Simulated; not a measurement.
# InF (model cell, started as layered BN type), mode at Γ of 175.8i cm⁻¹, pattern of space group no. 164: energy from the parent against largest atomic shift, fitted and tested on a withheld row

System: InF (model cell, started as layered BN type), mode at Γ of 175.8i cm⁻¹, pattern of space group no. 164, 2 In and 2 F in the cell. Cell as run: a = 4.459, b = 4.459, c = 5.557 Å, angles 90.0, 90.0, 120.0°, 4 atoms. From the study “InF (model cell, started as layered BN type): following an unstable mode”.

Method: DFT PBEsol, scalar-relativistic, plane waves, PAW. Settings shared by all rows: cutoff 420 eV, 10×10×4 k-mesh. Each path keeps the symmetry of its pattern, so a lower phase may lie along a pattern not tried. The starting cell was built on a prototype and not taken from a measurement, so the phase need not exist.

The table, with one value held back:

```csv
largest atomic shift (Å),energy from the parent (meV/atom)
0,0.00
0.04,-0.86
0.08,?
0.14,-10.29
0.22,-24.31
0.32,-46.97
0.45,-76.39
0.6,-87.88
```

What energy from the parent should the row at largest atomic shift = 0.08 Å hold? Fit a suitable law to the other rows.

**Law.** Measured from the parent, where it is zero, the energy is expanded in even powers of the amplitude, as for a mode whose two signs are alike. In symbols, E = c2 u² + c4 u⁴ + c6 u⁶, with energy from the parent in meV/atom.

**Fit.** Least squares on 6 rows gives c2 = -540.009, c4 = 780.823 and c6 = 114.196.

```csv
largest atomic shift (Å),computed,fit,computed − fit
0.04,-0.86,-0.862,0.002
0.14,-10.29,-10.283,-0.007
0.22,-24.31,-24.294,-0.016
0.32,-46.97,-46.987,0.017
0.45,-76.39,-76.385,-0.005
0.6,-87.88,-87.881,0.001
```

The quadratic term is negative, so the parent is unstable along this mode; the fit's minimum lies at u = 0.568 Å, 89.1 meV/atom down.

**Prediction.** At largest atomic shift = 0.08 Å the law predicts -3.424 meV/atom. The computed value is -3.42 meV/atom, within one unit of its last digit of the prediction. The row lies between fitted rows, so this is an interpolation. The miss is of the size of the rounding of the printed values.

Measured cost of this study's runs, whether or not they are used above (PBEsol, InF, 4 atoms, cutoff 420 eV), all on 4 threads of Intel Xeon 6975P-C (Granite Rapids), shared host:

| run | k-mesh | q-mesh | runs | wall time |
| --- | --- | --- | --- | --- |
| SCF | 6×6×4 | – | 1 | 0.93 s |
| cell relaxation | 9×9×4 | – | 1 | 29 s |
| cell relaxation | 10×10×4 | – | 1 | 15 s |
| DFPT phonons and Raman tensors | 10×10×4 | 2×2×1 | 1 | 12 min |
| SCF | 10×10×4 | – | 9 | 1.8 to 3.9 s each |

[Logs are printed without paths, hosts, clocks, repeated set-up lines and the standing remarks that a program may print on its own settings, such as how far it seeks lower states.]

[Hosts, paths, dates, database ids (printed as entryN), source tags and the programs' standing remarks are cut or masked in the printed files.]
